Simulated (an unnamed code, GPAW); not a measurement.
# How MgAg2S2 (model structure) absorbs and reflects light, part 2 of 3

Wanted: where MgAg2S2 (model structure) starts to absorb, how strongly, and its refractive index. The cell was made here by substitution or stacking, whether or not such a phase is known. It was built so: All Ca replaced by Mg and Cu replaced by Ag in the P-3m1 structure of CaCu2S2. The cell is first relaxed with the unnamed code.

GPAW 26.7.0; DFT, PBE, plane-wave PAW (GPAW data sets), scalar-relativistic, RPA, optical limit.

So far: Set-up; Relaxation.

## Step 3: Ground state

First the ground state: is it a metal or has it a gap?

This step: DFT, PBE, plane-wave PAW (GPAW data sets), scalar-relativistic, ground state (GPAW 26.7.0).

Contents of gs.py:

```python
from ase import Atoms
from ase.dft.bandgap import bandgap
from gpaw import GPAW, PW, FermiDirac

atoms = Atoms(['Ag', 'Ag', 'S', 'S', 'Mg'],
              cell=[[4.009531368505, -0.000000000029, 0.000000000000],
                    [-2.004765684227, 3.472356022410, 0.000000000000],
                    [0.000000000000, 0.000000000000, 6.879682385600]],
              scaled_positions=[[0.666666666667, 0.333333333333, 0.617272104000],
                                [0.333333333333, 0.666666666667, 0.382727896000],
                                [0.666666666667, 0.333333333333, 0.199924885300],
                                [0.333333333333, 0.666666666667, 0.800075114700],
                                [0.000000000000, 0.000000000000, 1.000000000000]],
              pbc=[True, True, True])
atoms.calc = GPAW(mode=PW(500), xc='PBE', kpts={'size': (7, 7, 4), 'gamma': True},
                  occupations=FermiDirac(0.05), maxiter=150, txt='gs.txt')
print('energy (eV)', atoms.get_potential_energy())
print('Fermi level (eV)', atoms.calc.get_fermi_level())
print('valence electrons', atoms.calc.get_number_of_electrons())
print('gap (eV)', bandgap(atoms.calc, output=None)[0])
print('direct gap (eV)', bandgap(atoms.calc, direct=True, output=None)[0])
atoms.calc.write('gs.gpw')
```

Started as:

```
> OMP_NUM_THREADS=1 python gs.py
```

Numbers of over 12 decimals in the logs are rounded to 6 here.

Output:

```text
__  _  _
 | _ |_)|_||  |
 |__||  | ||/\| - 26.7.0

Versions:
  Python: 3.12.14
  ASE:    3.29.0
  Numpy:  2.5.5
  Scipy:  1.18.1
  Libxc:  7.0.0

Input parameters:
  mode=PW(ecut=500.0),
  kpts=MonkhorstPack(size=(7, 7, 4), gamma=True),
  maxiter=150,
  occupations=Occupations(name='fermi-dirac', width=0.05, fixmagmom=False),
  xc=XC(name='PBE')

Diagonalizing LCAO Hamiltonian
Converting LCAO to pw mode

       Mg
         S

             Ag
         Ag

             S

Atoms  # Å, Bohr magnetons
|   | symbol |        x |        y |        z |    initial magnetic moments |
| 0 |     Ag | 2.004766 | 1.157452 | 4.246636 | ( 0.0000,  0.0000,  0.0000) |
| 1 |     Ag | 0.000000 | 2.314904 | 2.633046 | ( 0.0000,  0.0000,  0.0000) |
| 2 |      S | 2.004766 | 1.157452 | 1.375420 | ( 0.0000,  0.0000,  0.0000) |
| 3 |      S | 0.000000 | 2.314904 | 5.504263 | ( 0.0000,  0.0000,  0.0000) |
| 4 |     Mg | 0.000000 | 0.000000 | 6.879682 | ( 0.0000,  0.0000,  0.0000) |

Unit cell  # Å
| periodic |         x |         y |        z |  lengths |     angles |
|      yes |  4.009531 | -0.000000 | 0.000000 | 4.009531 |  90.000000 |
|      yes | -2.004766 |  3.472356 | 0.000000 | 4.009531 |  90.000000 |
|      yes |  0.000000 |  0.000000 | 6.879682 | 6.879682 | 120.000000 |

Number of symmetries: 12
Symmetry operations  # r_c * U_cc + t_c -> r_c
|    | kind |            matrix            |
|  0 |  σ   |  1, 1, 0,  0,-1, 0,  0, 0, 1 |
|  1 |  S6  |  1, 1, 0, -1, 0, 0,  0, 0,-1 |
|  2 |  E   |  1, 0, 0,  0, 1, 0,  0, 0, 1 |
|  3 |  C2  |  1, 0, 0, -1,-1, 0,  0, 0,-1 |
|  4 |  C2  |  0, 1, 0,  1, 0, 0,  0, 0,-1 |
|  5 |  C3  |  0, 1, 0, -1,-1, 0,  0, 0, 1 |
|  6 |  S6  |  0,-1, 0,  1, 1, 0,  0, 0,-1 |
|  7 |  σ   |  0,-1, 0, -1, 0, 0,  0, 0, 1 |
|  8 |  σ   | -1, 0, 0,  1, 1, 0,  0, 0, 1 |
|  9 |  i   | -1, 0, 0,  0,-1, 0,  0, 0,-1 |
| 10 |  C3  | -1,-1, 0,  1, 0, 0,  0, 0, 1 |
| 11 |  C2  | -1,-1, 0,  0, 1, 0,  0, 0,-1 |

BZ-sampling:
  Number of BZ points: 196
  Number of IBZ points: 28

  Monkhorst-Pack size: [7, 7, 4]
  Monkhorst-Pack shift: [0.0, 0.0, 0.125]

K-points  # in reciprocal-cell coordinates
|     |                                coordinates |     weight |
|   0 | (  0.00000000,   0.00000000,   0.00000000) | 0.00510204 |
|   1 | (  0.00000000,   0.00000000,   0.25000000) | 0.01020408 |
|   2 | (  0.00000000,   0.00000000,   0.50000000) | 0.00510204 |
|   3 | (  0.14285714,   0.00000000,  -0.25000000) | 0.03061224 |
|   4 | (  0.14285714,   0.00000000,   0.00000000) | 0.03061224 |
|   5 | (  0.14285714,   0.00000000,   0.25000000) | 0.03061224 |
|   6 | (  0.14285714,   0.00000000,   0.50000000) | 0.03061224 |
|   7 | (  0.28571429,  -0.14285714,   0.00000000) | 0.03061224 |
|   8 | (  0.28571429,  -0.14285714,   0.25000000) | 0.06122449 |
|   9 | (  0.28571429,  -0.14285714,   0.50000000) | 0.03061224 |
| ... |                                            |            |
|  27 | (  0.42857143,   0.42857143,   0.50000000) | 0.03061224 |

Plane wave coefficients: 2467
Cutoff: 500.0 eV

Spin-components: 1 (collinear spins)
Bands:           38
Projectors:      27
Spin-degeneracy: 2
Datatype:        complex128

Parallelization:
  kpt:    1
  domain: 1
  band:   1

Density:
  Valence electrons: 56.0
  Components: 1
  Grid points: [21 21 36]
  Charge: 0.0  # |e|

Potential:
  Grid points: [21 21 36]

species:
  Ag:
    name:    Silver
    id:
    Z:       47.0
    valence: 17
    core:    30
    charge:  0.0  # [|e|]
    compensation charges:
      type: gauss
      rc: 0.40  # [Å]
      lmax: 2
    cutoffs:
      filter: 2.35  # [Å]
      core: 2.19  # [Å]
    projectors
    | kind |    occ | energy [eV] | rcut [Å] |
    |   5s |  1.000 |      -4.401 |    1.286 |
    |   4p |  6.000 |     -58.577 |    1.328 |
    |   5p |  0.000 |      -0.738 |    1.328 |
    |   4d | 10.000 |      -7.446 |    1.180 |
    |    s |        |      22.811 |    1.286 |
    |    d |        |      19.766 |    1.180 |

    Using partial waves for Ag as LCAO basis

  S:
    name:    Sulfur
    id:
    Z:       16.0
    valence: 6
    core:    10
    charge:  0.0  # [|e|]
    compensation charges:
      type: gauss
      rc: 0.24  # [Å]
      lmax: 2
    cutoffs:
      filter: 1.77  # [Å]
      core: 1.66  # [Å]
    projectors
    | kind |    occ | energy [eV] | rcut [Å] |
    |   3s |  2.000 |     -17.254 |    0.974 |
    |   3p |  4.000 |      -7.008 |    0.979 |
    |    s |        |       9.957 |    0.974 |
    |    p |        |      20.203 |    0.979 |
    |    d |        |       0.000 |    0.900 |

    Using partial waves for S as LCAO basis

  Mg:
    name:    Magnesium
    id:
    Z:       12.0
    valence: 10
    core:    2
    charge:  0.0  # [|e|]
    compensation charges:
      type: gauss
      rc: 0.33  # [Å]
      lmax: 2
    cutoffs:
      filter: 1.86  # [Å]
      core: 0.54  # [Å]
    projectors
    | kind |    occ | energy [eV] | rcut [Å] |
    |   2s |  2.000 |     -79.840 |    1.090 |
    |   3s |  2.000 |      -4.705 |    1.090 |
    |   2p |  6.000 |     -46.613 |    1.085 |
    |   3p |  0.000 |      -1.330 |    1.085 |
    |    d |        |       0.000 |    1.037 |

    Using partial waves for Mg as LCAO basis

Reference energy: -316360.537391  # eV

eigensolver:
  PPCG
  Converge bands: occupied
  niter=2

density mixing:
  MSR1-Mixer
  Pratt-step length: 0.05
  Maximum mixing coefficient: 0.75
  Old densities: 10
  SVD Regularization: 0.005
  Good broyden scale: 1.0
  Trust region scale: 1.0
  Backstep threshold: 4.0
  History deletion threshold: 6.0
  Fourier metric: weight=20.0, sigma=0.015

occupation numbers:
  Fermi-Dirac:
    width: 0.0500  # eV

poisson solver:
  ecut: 4000.0  # eV

xc functional:
  name: PBE with 2 nearest neighbor stencil

convergence criteria:
- Maximum [total energy] change in last 3 cyles: 0.0005 eV / valence electron
- Maximum integral of absolute [dens]ity change: 0.0001 electrons / valence electron
- Maximum integral of absolute [eigenst]ate change: 4e-08 eV^2 / valence electron
maximum number of iterations: 150

SCF iterations
|iter     |      energy | eigst |  dens |
|iter:   1||  -19.065540 | -0.07 |       |
|iter:   2||  -18.843685 | -1.80 | -1.31 |
|iter:   3||  -18.530409 | -1.17 | -1.36 |
|iter:   4||  -18.085572 | -1.72 | -1.64 |
|iter:   5||  -18.059797 | -2.67 | -1.99 |
|iter:   6||  -18.060791c| -3.68 | -2.34 |
|iter:   7||  -18.061061c| -4.75 | -2.82 |
|iter:   8||  -18.061095c| -6.07 | -3.51 |
|iter:   9||  -18.061098c| -7.08 | -4.12c|
|iter:  10||  -18.061098c| -8.41c| -4.89c|

Converged in 10 steps
Energy contributions relative to reference atoms: (reference = -316360.537391)

Energy contributions:
  Kinetic:          15.332755
  Coulomb:         -15.398088
  Zero:              0.295115
  External:          0.000000
  Xc:              -18.290232
  Entropy:          -0.001297
  Spinorbit:         0.000000
  ----------------------------
  Free energy:     -18.061746
  Extrapolated:    -18.061098

dipole moment: (-2.879392, -4.987253, 9.881111)  # |e|*Ang

Fermi level: 5.501
Eigenvalues  # (at kpt = [0.000, 0.000, 0.000])
| band index |      eig [eV] | occ [0-2] |
|          0 |       -70.400 |     2.000 |
|        ... |               |           |
|         20 |         2.761 |     2.000 |
|         21 |         2.875 |     2.000 |
|         22 |         2.875 |     2.000 |
|         23 |         4.876 |     2.000 |
|         24 |         4.876 |     2.000 |
|         25 |         4.909 |     2.000 |
|         26 |         5.145 |     1.998 |
|         27 |         5.145 |     1.998 |
|         28 |         5.517 |     0.837 |
|         29 |         8.540 |     0.000 |
|         30 |         9.910 |     0.000 |
|         31 |        11.760 |     0.000 |
|         32 |        11.760 |     0.000 |
|         33 |        12.395 |     0.000 |
|         34 |        12.395 |     0.000 |
|         35 |        13.961 |     0.000 |
|        ... |               |           |
|         37 |        16.337 |     0.000 |

Gap: 0.157 eV
Transition (v -> c):
  (s=0, k=4, n=27, [0.14, 0.00, 0.00]) -> (s=0, k=0, n=28, [0.00, 0.00, 0.00])
Direct/indirect transitions are different
Direct gap: 0.372 eV
Transition at: (s=0, k=0, n=27, [0.00, 0.00, 0.00])

--- standard output ---
energy (eV) -18.061098
Fermi level (eV) 5.500652
valence electrons 56.0
gap (eV) 0.157027
direct gap (eV) 0.372064
```

Read-outs, printed or worked out from the files:

| Quantity | Value |
| --- | --- |
| energy | -18.06 eV |
| Fermi energy | 5.501 eV |
| gap on the k-mesh | 0.1570 eV |
| direct gap on the mesh | 0.3721 eV |
| electrons | 56 |

There is a gap, 0.16 eV on this mesh (points off the mesh can give less), so no carriers' term is needed.

## Step 4: Bands for the response

At the fixed density, many empty bands are solved on the mesh of the response, since the spectrum sums over them.

This step: DFT, PBE, plane-wave PAW (GPAW data sets), scalar-relativistic, bands at fixed density (GPAW 26.7.0).

Contents of nscf.py:

```python
from ase.dft.bandgap import bandgap
from gpaw import GPAW, FermiDirac

calc = GPAW('gs.gpw').fixed_density(kpts={'size': (9, 9, 5), 'gamma': True}, nbands=67, convergence={'bands': 61},
                                    occupations=FermiDirac(0.001), txt='nscf.txt')
print('gap (eV)', bandgap(calc, output=None)[0])
print('direct gap (eV)', bandgap(calc, direct=True, output=None)[0])
print('top band over the Fermi level (eV)', min(calc.get_eigenvalues(kpt=k)[60] for k in range(len(calc.get_ibz_k_points()))) - calc.get_fermi_level())
calc.write('full.gpw', mode='all')
```

Started as:

```
> OMP_NUM_THREADS=1 python nscf.py
```

Output:

```text
Diagonalizing LCAO Hamiltonian
Converting LCAO to pw mode
convergence criteria:
- Maximum integral of absolute [eigenst]ate change: 4e-08 eV^2 / valence electron
maximum number of iterations: 150

SCF iterations
|iter     |      energy | eigst |  dens |
|iter:   1||             | +2.94 |       |
|iter:   2||             | +1.78 |       |
|iter:   3||             | +0.65 |       |
|iter:   4||             | -0.29 |       |
|iter:   5||             | -1.03 |       |
|iter:   6||             | -1.67 |       |
|iter:   7||             | -2.39 |       |
|iter:   8||             | -3.04 |       |
|iter:   9||             | -3.71 |       |
|iter:  10||             | -4.12 |       |
|iter:  11||             | -4.86 |       |
|iter:  12||             | -5.24 |       |
|iter:  13||             | -5.72 |       |
|iter:  14||             | -6.12 |       |
|iter:  15||             | -6.51 |       |
|iter:  16||             | -6.90 |       |
|iter:  17||             | -7.18 |       |
|iter:  18||             | -7.51c|       |
SCF steps: 18
  __  _  _
 | _ |_)|_||  |
 |__||  | ||/\| - 26.7.0

Versions:
  Python: 3.12.14
  ASE:    3.29.0
  Numpy:  2.5.5
  Scipy:  1.18.1
  Libxc:  7.0.0

Input parameters:
  mode=PW(ecut=500.0),
  convergence={'bands': 61},
  gpts=array([21, 21, 36]),
  kpts=MonkhorstPack(size=(9, 9, 5), gamma=True),
  maxiter=150,
  nbands=67,
  occupations=Occupations(name='fermi-dirac', width=0.001, fixmagmom=False),
  parallel={},
  xc=XC(name='PBE')

--- standard output ---
gap (eV) 0.161532
direct gap (eV) 0.372064
top band over the Fermi level (eV) 22.426985
```

Read-outs, printed or worked out from the files:

- gap on the k-mesh: 0.1615 eV

## Step 5: Dielectric function, RPA

Transitions between filled and empty bands, summed over the zone, give the optical response, so mesh, band count and broadening shape it.

The induced potential is part of this response.

This step: DFT, PBE, plane-wave PAW (GPAW data sets), scalar-relativistic, RPA, optical limit (GPAW 26.7.0).

Contents of df.py:

```python
from gpaw.response.df import DielectricFunction

df = DielectricFunction('full.gpw', frequencies={'type': 'nonlinear', 'domega0': 0.03, 'omega2': 8},
                        ecut=60,
                        eta=0.2,
                        nbands=61,
                        txt='df.txt')
for direction in ['x', 'z']:
    df.get_dielectric_function(xc='RPA', direction=direction, filename=f'df_{direction}.csv')
```

Started as:

```
> OMP_NUM_THREADS=1 python df.py
```

Output:

```text
Using integrator: PointIntegrator
NonLinearFrequencyDescriptor(from 0.000 to 101.651 eV, 542 points)
Nonperiodic BCs:  [False False False]
Using integrator: PointIntegrator
NonLinearFrequencyDescriptor(from 0.000 to 101.651 eV, 542 points)
Nonperiodic BCs:  [False False False]

Calculating chi0 body with:
    Ground state adapter containing:
    Number of spins: 1
    Number of kpoints: 405
    Number of irreducible kpoints: 50
    Number of completely occupied states: 28
    Number of partially occupied states: 28

    Linear response parametrization:
    q_c: [0.0, 0.0, 0.0]
    Number of frequency points: 542
    Planewave cutoff: 60.0
    Number of bands: 61
    Number of planewaves: 99
    Broadening (eta): 0.2

Integrating chi0 body.

Symmetries of q_c:
    Direct symmetries (Uq -> q): 12
    Indirect symmetries (TUq -> q): 0
In total 12 allowed symmetries.

50 groups of equivalent kpoints. 87.654321% reduction.

Integral kind: spectral function

Calculating chi0 optical extensions with:
    Ground state adapter containing:
    Number of spins: 1
    Number of kpoints: 405
    Number of irreducible kpoints: 50
    Number of completely occupied states: 28
    Number of partially occupied states: 28

    Linear response parametrization:
    Number of frequency points: 542
    Planewave cutoff: 60.0
    Number of bands: 61
    Number of planewaves: 99
    Broadening (eta): 0.2
Integrating chi0 head and wings.

Symmetries of q_c:
    Direct symmetries (Uq -> q): 12
    Indirect symmetries (TUq -> q): 0
In total 12 allowed symmetries.

50 groups of equivalent kpoints. 87.654321% reduction.

Integral kind: spectral function wings
```

This step gave:

```
electronic dielectric constant ε∞, mean over x, y and z (by symmetry where fewer were run) : 12.48
```

[end of part 2 of 3]

[Machine, clock and banner lines and Python warnings are left out of the logs.]

[Logs are printed without paths, hosts, clocks, repeated set-up lines and the standing remarks that a program may print on its own settings, such as how far it seeks lower states.]

[Hosts, paths, dates, database ids (printed as entryN), source tags and the programs' standing remarks are cut or masked in the printed files.]
